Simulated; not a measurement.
**I on Mg(0001): change of the work function**

How does I on the fcc site change the work function of Mg(0001) as the layer fills?

Method: plane-wave DFT, PBE, built-in PAW.

## Step 1: The starting structure

The cell holds 4 atoms: 4 Mg. Cell: a = 3.210 Å, b = 3.210 Å, c = 25.820 Å, α = 90.0°, β = 90.0°, γ = 60.0°. Vacuum lies along c.

## Step 2: The clean slab

The bare slab comes first, as the zero from which every change is counted. The two lowest layers are held at bulk places and the upper ones relax. The dipole correction removes the false field that a one-sided slab makes across the periodic vacuum, so each face gets a flat vacuum level of its own.

Input file input.yaml:

```yaml
crystal:
  lattice:
    - [3.21, 0.0, 0.0]
    - [1.605, 2.7799415461, 0.0]
    - [0.0, 0.0, 25.81956]
  atoms:
    - { symbol: Mg, position: [0.6666666667, 0.6666666667, 0.3485729424] }
    - { symbol: Mg, position: [0.0, 0.0, 0.4495243141] }
    - { symbol: Mg, position: [0.6666666667, 0.6666666667, 0.5504756859] }
    - { symbol: Mg, position: [0.0, 0.0, 0.6514270576] }
kpoints:
  mp_grid: { grid: [12, 12, 1] }
hamiltonian:
  xc: pbe
scf:
  occupations: { method: fermi_dirac, width: 0.1 }
  convergence: { dr2_threshold: 1.0e-08 }
efield:
  axis: 3
  dipole_correction: true
  ramp_position: 0.97
  ramp_width: 0.06
relax:
  f_tol: 0.02
  max_steps: 60
  constraints: [{ sites: [0, 1] }]
output:
  write_potential: true
  write_density: true
  volumetric_format: npy
```

The run is started by

```
$ dft run input.yaml --threads 4 --pin off --max-ram 6144MiB --backend cpu --events-out ev --progress --plain --runs-dir out
```

Numbers of over 12 decimals in the logs are rounded to 6 here.

The program printed:

```text
Engine: dft, aarch64-unknown-linux-gnu
Pseudopotentials: kind: paw
Pseudopotential: Mg, paw, valence charge 10, recommended cutoff 420 eV (normal), Mg.paw
Functional definition: PBE
  parameter kappa = 0.804
  parameter beta = 0.066725
  exchange = pbe_x(kappa = kappa, mu = beta*pi^2/3)
  correlation = pbe_c(beta = beta)
Crystal: 4 atoms, lattice volume = 230.404 Å³
Basis set: ecut = 420 eV, 4575 PW (Γ), exchange–correlation on 48×48×360 points (8 copies of the dense FFT grid, shifted against one another)
Bands: 24, of which v1, the nominal top of the filled ones, is band 20 counted from 1 (19 counted from 0)
Symmetry: 6 space group operations
k-points: 19 of 144 (time reversal used)
Non-local potential: Mg, projectors of the file, l = 0: 3, l = 1: 2, l = 2: 1
PAW form: soft (Blöchl's): semilocal exchange-correlation on the pseudo side does not see the compensation charge
PAW one-centre angular grid: Mg, 110 points (default); XC on 64 Gauss nodes
Initial density: superposition of atomic densities (neutral atoms: chi_scale 0, normalization atom), corrected by the library's trained network
Initial wavefunctions: pseudopotential atomic-orbital guess
Functional: x = pbe(κ = 0.804, μ = 0.219515), c = pbe(β = 0.066725)
SCF iter   1: F=—  HF=-7694.613554 eV  |F-HF|=—  |Δ(HF+E_count)|=         —  Δρ=7.47e-4  dr2=5.39e-3  ethr=1.77e-3  p=0.000 e·Å  D=2.46e-14 V/Å  ΔV_dip=-0.00 eV  dr2_dipole=1.19e-8  V_vac-E_F(+/−)=3.79/3.79 eV  ⟨swp⟩=8.1  Hψ=2477  notcnv=0
efield: sawtooth ramp at fractional position 0.9700 (set: `efield.ramp_position`, or a place that a band, a saddle search or an elastic batch's reference lends), width 0.0600; the density the first Hamiltonian is built on has a dipole p = 0.000 e·Å; the dipole correction subtracts the counter field D = 2.46e-14 V/Å, which shifts the + side's vacuum level by -0.00 eV against the − side's; the planar-averaged density in the ramp window peaks in size at 1.5e-5 e/Å³
preconditioner: auto → LDOS  [metal: Δε(μ)=0.163 eV  Ē_g=4.548 eV  σ=0.100 eV  W_gap=0.39  n_scr=16 (ndim 8)  ℏωp=6.9 eV  f_vac=0.528  D(μ)=2.23/eV (n_scr^D=10)  β→1.0]
SCF iter   2: F=—  HF=-7694.613895 eV  |F-HF|=—  |Δ(HF+E_count)|=   3.41e-4  Δρ=2.82e-4  dr2=3.90e-4  ethr=1.35e-5  p=0.000 e·Å  D=1.21e-5 V/Å  ΔV_dip=-0.00 eV  dr2_dipole=1.36e-8  V_vac-E_F(+/−)=3.82/3.82 eV  ⟨swp⟩=2.1  Hψ=706  notcnv=0
SCF iter   3: F=—  HF=-7694.613928 eV  |F-HF|=—  |Δ(HF+E_count)|=   3.33e-5  Δρ=9.30e-5  dr2=4.23e-5  ethr=9.74e-7  p=-0.000 e·Å  D=-5.89e-8 V/Å  ΔV_dip=0.00 eV  dr2_dipole=1.59e-10  V_vac-E_F(+/−)=3.80/3.80 eV  ⟨swp⟩=2.3  Hψ=617  notcnv=0
SCF iter   4: F=—  HF=-7694.613952 eV  |F-HF|=—  |Δ(HF+E_count)|=   2.42e-5  Δρ=2.68e-5  dr2=4.91e-6  ethr=1.06e-7  p=-0.000 e·Å  D=-1.81e-7 V/Å  ΔV_dip=0.00 eV  dr2_dipole=5.22e-11  V_vac-E_F(+/−)=3.79/3.79 eV  ⟨swp⟩=2.0  Hψ=527  notcnv=0
SCF iter   5: F=—  HF=-7694.613928 eV  |F-HF|=—  |Δ(HF+E_count)|=   2.42e-5  Δρ=6.90e-6  dr2=4.91e-7  ethr=1.23e-8  p=-0.000 e·Å  D=-1.88e-7 V/Å  ΔV_dip=0.00 eV  dr2_dipole=5.14e-11  V_vac-E_F(+/−)=3.79/3.79 eV  ⟨swp⟩=2.1  Hψ=509  notcnv=0
SCF iter   6: F=—  HF=-7694.613928 eV  |F-HF|=—  |Δ(HF+E_count)|=   2.89e-7  Δρ=1.60e-6  dr2=2.03e-8  ethr=1.23e-9  p=-0.000 e·Å  D=-1.01e-7 V/Å  ΔV_dip=0.00 eV  dr2_dipole=9.73e-13  V_vac-E_F(+/−)=3.79/3.79 eV  ⟨swp⟩=2.0  Hψ=530  notcnv=0
SCF iter   7: F=-7694.613928 eV  HF=-7694.613928 eV  |F-HF|=7.76e-10  |Δ(HF+E_count)|=   7.81e-9  Δρ=3.80e-7  dr2=3.39e-10  ethr=2.50e-11  p=-0.000 e·Å  D=-4.93e-9 V/Å  ΔV_dip=0.00 eV  dr2_dipole=6.25e-13  V_vac-E_F(+/−)=3.79/3.79 eV  ⟨swp⟩=8.7  Hψ=2631  notcnv=0
SCF 1 converged in 7 iterations: F = -7694.613928 eV  dr2 = 3.39e-10
  greatest PAW one-centre occupation: 1.000 electrons in one spin orbital (limit 2), on the Mg atom at site 2 (counted from 0), in its partial waves of l = 0
relax step   1: F+E_penalty+E_count = -7694.61392834 eV  Δ(F+E_penalty+E_count) = +0.000e0 eV  max|allowed force component| = 4.415e-2 eV/Å  Δτ_max = 0.0000 Å  (7 SCF iters, accepted)
Initial density: handed on by an earlier stage of this run
Initial wavefunctions: those handed on with the density
iter 1 solved again at ethr=7.55e-6 eV; its pass at ethr=3.10e-3 eV (dr2=3.02e-3 eV) is discarded
SCF iter   1: F=—  HF=-7694.614720 eV  |F-HF|=—  |Δ(HF+E_count)|=         —  Δρ=2.19e-4  dr2=9.85e-4  ethr=7.55e-6  p=-0.000 e·Å  D=-2.12e-8 V/Å  ΔV_dip=0.00 eV  dr2_dipole=5.18e-5  V_vac-E_F(+/−)=3.79/3.79 eV  ⟨swp⟩=2.3  Hψ=1585  notcnv=0
efield: sawtooth ramp at fractional position 0.9700 (set: `efield.ramp_position`, or a place that a band, a saddle search or an elastic batch's reference lends), width 0.0600; the density the first Hamiltonian is built on has a dipole p = -0.000 e·Å; the dipole correction subtracts the counter field D = -2.12e-8 V/Å, which shifts the + side's vacuum level by +0.00 eV against the − side's; the planar-averaged density in the ramp window peaks in size at 3.7e-7 e/Å³
preconditioner: auto → LDOS  [metal: Δε(μ)=0.173 eV  Ē_g=4.535 eV  σ=0.100 eV  W_gap=0.41  n_scr=16 (ndim 8)  ℏωp=6.9 eV  f_vac=0.529  D(μ)=2.24/eV (n_scr^D=10)  β→1.0]
SCF iter   2: F=—  HF=-7694.614661 eV  |F-HF|=—  |Δ(HF+E_count)|=   5.88e-5  Δρ=7.35e-5  dr2=3.77e-5  ethr=2.46e-6  p=-0.000 e·Å  D=-6.75e-5 V/Å  ΔV_dip=0.00 eV  dr2_dipole=1.71e-6  V_vac-E_F(+/−)=3.79/3.79 eV  ⟨swp⟩=2.0  Hψ=503  notcnv=0
SCF iter   3: F=—  HF=-7694.614689 eV  |F-HF|=—  |Δ(HF+E_count)|=   2.74e-5  Δρ=2.08e-5  dr2=3.89e-6  ethr=9.43e-8  p=0.000 e·Å  D=9.60e-5 V/Å  ΔV_dip=-0.00 eV  dr2_dipole=1.68e-10  V_vac-E_F(+/−)=3.79/3.79 eV  ⟨swp⟩=2.0  Hψ=776  notcnv=0
SCF iter   4: F=—  HF=-7694.614664 eV  |F-HF|=—  |Δ(HF+E_count)|=   2.47e-5  Δρ=5.71e-6  dr2=4.02e-7  ethr=9.72e-9  p=0.000 e·Å  D=1.11e-4 V/Å  ΔV_dip=-0.00 eV  dr2_dipole=1.70e-8  V_vac-E_F(+/−)=3.79/3.79 eV  ⟨swp⟩=2.0  Hψ=522  notcnv=0
SCF iter   5: F=-7694.614664 eV  HF=-7694.614664 eV  |F-HF|=2.86e-9  |Δ(HF+E_count)|=   3.01e-8  Δρ=1.43e-6  dr2=7.86e-9  ethr=2.50e-11  p=0.000 e·Å  D=1.31e-4 V/Å  ΔV_dip=-0.00 eV  dr2_dipole=1.10e-9  V_vac-E_F(+/−)=3.79/3.79 eV  ⟨swp⟩=7.8  Hψ=2950  notcnv=0
SCF 2 converged in 5 iterations: F = -7694.614664 eV  dr2 = 7.86e-9
  greatest PAW one-centre occupation: 1.000 electrons in one spin orbital (limit 2), on the Mg atom at site 1 (counted from 0), in its partial waves of l = 0
relax step   2: F+E_penalty+E_count = -7694.61466413 eV  Δ(F+E_penalty+E_count) = -7.358e-4 eV  max|allowed force component| = 1.544e-2 eV/Å  Δτ_max = 0.0287 Å  (5 SCF iters, accepted)
NSCF: frozen V_eff on 19 k-points
the band table was solved once a step of the walk had ended and its energy, with any forces and stress, was formed, with the checks that follow a solve (2497 applications of the Hamiltonian). They found nothing against the state; the energy, forces and stress were not computed again (output.eigenvalues in the input reference)
WARN: The output density's exchange-correlation potential varies sharply where the density is thin. Do not read a vacuum level from v_tot or v_xc, or from such a field of the output density. On a cell that repeats whose density bears no net charge and no dipole along the vacuum's axis use v_es (v_loc + v_h of the components); under efield.dipole_correction with no amplitude use v_es + v_field, which holds any externa [...]
SCF converged after 5 iterations
Free energy (F): -7694.614664 eV
Harris-Foulkes:  -7694.614664 eV  (|F-HF|=2.86e-9)
Internal energy: -7694.543245 eV  (E = F + TS)
E sigma→0 (E₀):  -7694.578954 eV
Entropy (-TS):   -0.071420 eV (-17.855 meV/atom)
Fermi energy:    0.029478 eV
Dipole field:    D = 0.000172 V/Å  (p = 0.000220 e·Å, saw-weighted, corrected)
Work function:   Φ+ = 3.7873 eV   Φ− = 3.7918 eV
Levels:          The Fermi level and band energies are counted from a zero that moves with the ramp; work functions are not
--- Per-component energies (eV) ---
  E_band       = -1655.090314
  E_kinetic    = 297.500952
  E_local      = -32041.579309  (includes V_loc(G=0)·N_el)
  E_nonlocal   = 383.077104
  E_hartree    = 14982.417487
  E_xc         = -112.093321
  E_vxc        = -144.525410  (∫ρ·V_xc dr)
  E_paw        = -1170.697246  (= ΣΔE_a)
  E_vpaw       = -114.398191  (= ΣTr[D̂ρ^β])
  E_aug_tail   = -0.000015  (compensation charges beyond the density's cutoff)
  E_efield     = 0.000000  (sawtooth field / dipole correction)
  E_vefield    = -0.000058  (∫n·V_field dr)
  E_ewald      = 9966.831103
  E_smearing   = -0.071420  (= −TS)
  E_closure    = 0.000000  (closes the sum)
  Σ components = -7694.614664   (vs F -7694.614664, Δ=0.00e0)
--- Forces (eV/Å), atoms counted from 1 ---
  atom   1  Mg    -0.00000000     0.00000000    -0.04352538
  atom   2  Mg     0.00000000    -0.00000000     0.03942650
  atom   3  Mg    -0.00000000     0.00000000    -0.01135308
  atom   4  Mg     0.00000000    -0.00000000     0.01543567
  max |Σ_I F_I| component: 1.63e-5 eV/Å
--- Band table (eV; the first three rows and the last of 19) ---
  k-point 0: bands = [... 16 lower, -6.5118, -5.7358, -4.4563, -2.7079, -0.9499, 1.2324, 2.8336, 3.6962]
  k-point 1: bands = [... 16 lower, -6.3761, -5.6010, -4.3227, -2.5750, -0.8237, 1.3598, 2.9633, 3.8279]
  k-point 2: bands = [... 16 lower, -5.9704, -5.1979, -3.9232, -2.1781, -0.4451, 1.7374, 3.3475, 4.2198]
  k-point 18: bands = [... 16 lower, -0.2640, -0.2571, -0.2503, 0.4095, 0.4203, 0.4303, 1.5893, 2.1911]
--- Relaxed structure (2 steps of the walk, 2 accepted, 0 SCFs on fresh bases) ---
  F+E_penalty+E_count = -7694.61466413 eV   max|allowed force component| = 1.544e-2 eV/Å
  atoms:
    - { symbol: Mg, position: [0.666667, 0.666667, 0.348573] }
    - { symbol: Mg, position: [0.0, 0.0, 0.449524] }
    - { symbol: Mg, position: [0.666667, 0.666667, 0.550673] }
    - { symbol: Mg, position: [0, 0, 0.652538] }
```

The job ended after 3.1 s (4 threads of Arm Neoverse V2, shared host; peak memory 0.48 GiB; 12 s of CPU time).

The steps of the relaxation:

| step | energy less that of the first step (eV) | largest force component (eV/Å) |
| --- | --- | --- |
| 1 | 0.0000 | 0.0442 |
| 2 | -0.0007 | 0.0154 |

The run keeps the 6 symmetry operations that it works with, so distortions that break them were not tested.

The atoms that moved most (Å):

```csv
atom,dx,dy,dz,length
Mg4,0.000,0.000,0.029,0.029
Mg3,0.000,0.000,0.005,0.005
```

This step gave:

```yaml
energy_at_zero_smearing: -7694.5790 eV
work_function_upper_face: 3.787 eV
dipole_along_the_normal: 2.20e-4 e·Å
```

Running mean over 2.60652 Å of the planar mean; the ramp of the sawtooth is left out. Table of electron's electrostatic potential energy less the Fermi level by z:

z (Å), electron's electrostatic potential energy less the Fermi level (eV) and a bar from the least value:
```
      3.5       3.79 ##############################
      4.0       3.79 ##############################
      4.5       3.79 ##############################
      5.0       3.78 ##############################
      5.5       3.74 ##############################
      6.0       3.64 #############################
      6.5       3.35 ############################
      7.0       2.60 #########################
      7.5       0.69 ##################
      8.0      -2.09 ########
      8.5      -3.58 ##
      9.0      -4.02 
      9.5      -4.07 
     10.0      -4.04 
     10.5      -4.02 
     11.0      -4.01 
     11.5      -4.00 
     12.0      -3.99 
     12.5      -3.98 
     13.0      -3.98 
     13.5      -3.99 
     14.0      -4.00 
     14.5      -3.99 
     15.0      -3.95 
     15.5      -3.89 #
     16.0      -3.97 
     16.5      -4.06 
     17.0      -3.95 
     17.5      -3.30 ###
     18.0      -1.31 ###########
     18.5       1.45 #####################
     19.0       2.90 ###########################
     19.5       3.47 #############################
     20.0       3.68 ##############################
     20.5       3.75 ##############################
     21.0       3.78 ##############################
     21.5       3.78 ##############################
     22.0       3.79 ##############################
     22.5       3.79 ##############################
```

The relaxation took 2 steps and lowered the energy by 7.4e-4 eV; the largest force on the free atoms ends at 0.015 eV/Å.

The work function of the upper face is 3.79 eV.

(Part 1 of 3 ends here.)

[Logs are printed without paths, hosts, clocks, repeated set-up lines and the standing remarks that a program may print on its own settings, such as how far it seeks lower states.]

[Hosts, paths, dates, database ids (printed as entryN), source tags and the programs' standing remarks are cut or masked in the printed files.]

[Maps of the electrostatic potential energy from the program leave out the sawtooth potential of an applied field or a dipole correction, so their vacuum need not be flat; planar profiles and work functions include it.]
